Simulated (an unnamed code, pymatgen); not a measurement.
**What cell gives these lines?**

A single-phase powder gives the lines below with neutrons of λ = 1.622 Å. It contains W, Zn and S. Its calculated density is 5.14 g/cm³.

Simulated with pymatgen: kinematic powder neutron diffraction, constant wavelength, bound coherent scattering lengths of natural elements, Lorentz factor 1/(sin² θ cos θ), nuclear scattering alone; no thermal factor. Listed are lines of intensity 0.5 or more between 5° and 70°.

| 2θ (°) | d (Å) | I |
| --- | --- | --- |
| 29.718 | 3.1625 | 92.0 |
| 34.449 | 2.7388 | 9.5 |
| 49.514 | 1.9366 | 100.0 |
| 58.819 | 1.6516 | 83.4 |
| 61.713 | 1.5812 | 4.8 |

Q: What are the crystal system, the lattice parameters and the possible space groups?

Take 1/d² = (2 sin θ/λ)² for each line. The values are whole multiples N of one number, 0.033329 Å⁻², so the metric is cubic with N = h² + k² + l².

| 2θ (°) | 1/d² (Å⁻²) | N | hkl | a = d√N (Å) |
| --- | --- | --- | --- | --- |
| 29.718 | 0.09998 | 3 | 111 | 5.4776 |
| 34.449 | 0.13332 | 4 | 200 | 5.4776 |
| 49.514 | 0.26663 | 8 | 220 | 5.4776 |
| 58.819 | 0.36661 | 11 | 311 | 5.4776 |
| 61.713 | 0.39995 | 12 | 222 | 5.4776 |

Cell: a = 5.4776 Å; volume 164.4 Å³.

A caution: the listed lines alone also index on a primitive cell 4 times smaller. The lines that need the cell above are too weak to be listed or lie outside the range, so it follows only from the chemistry or from better data.

In the true cell: In the true structure no condition holds for general hkl: the lattice is primitive. The space group sets no further condition on zones or rows. Absences alone leave P23, Pm-3, P432, P-43m and Pm-3m; intensities must choose among them. Among the listed lines only 111 and 311 break h+k+l=2n, so the primitive lattice rests on few lines. The listed lines don't settle it: they also obey conditions that the true group lacks (for one, hkl: h, k, l all odd or all even), since the lines that break them are weak, overlapped or out of range. Groups such as F23, Fm-3, F432, F-43m, Fm-3m, Pn-3, Pn-3m and Pa-3, each with conditions of its own, can't be excluded from this list.

The cell's mass is ρV/1.6605 = 508 u, which 1 × Zn3WS4 (508.33 u each) matches.

The pattern was computed from this structure, Zn3WS4, P-43m (no. 215):

| site | atom | x | y | z |
| --- | --- | --- | --- | --- |
| 1a | W | 0 | 0 | 0 |
| 3c | Zn | 0 | 1/2 | 1/2 |
| 4e | S | 0.2455 | 0.2455 | 0.2455 |

The structure is made up (other elements in a known structure type) and was relaxed with DFT (PBE) in that symmetry; it need not be stable.

Run times and hardware (Zn3WS4), all on 4 threads of Arm Neoverse V1, shared host:

| program | run | level | atoms | k-mesh | cutoff | wall time |
| --- | --- | --- | --- | --- | --- | --- |
| pymatgen | neutron powder pattern | – | – | – | – | 1.4 s |
| unnamed code | cell relaxation | PBE | 8 | 5×5×5 | 420 eV | 13 s |

[A formula made up here can match a known compound.]
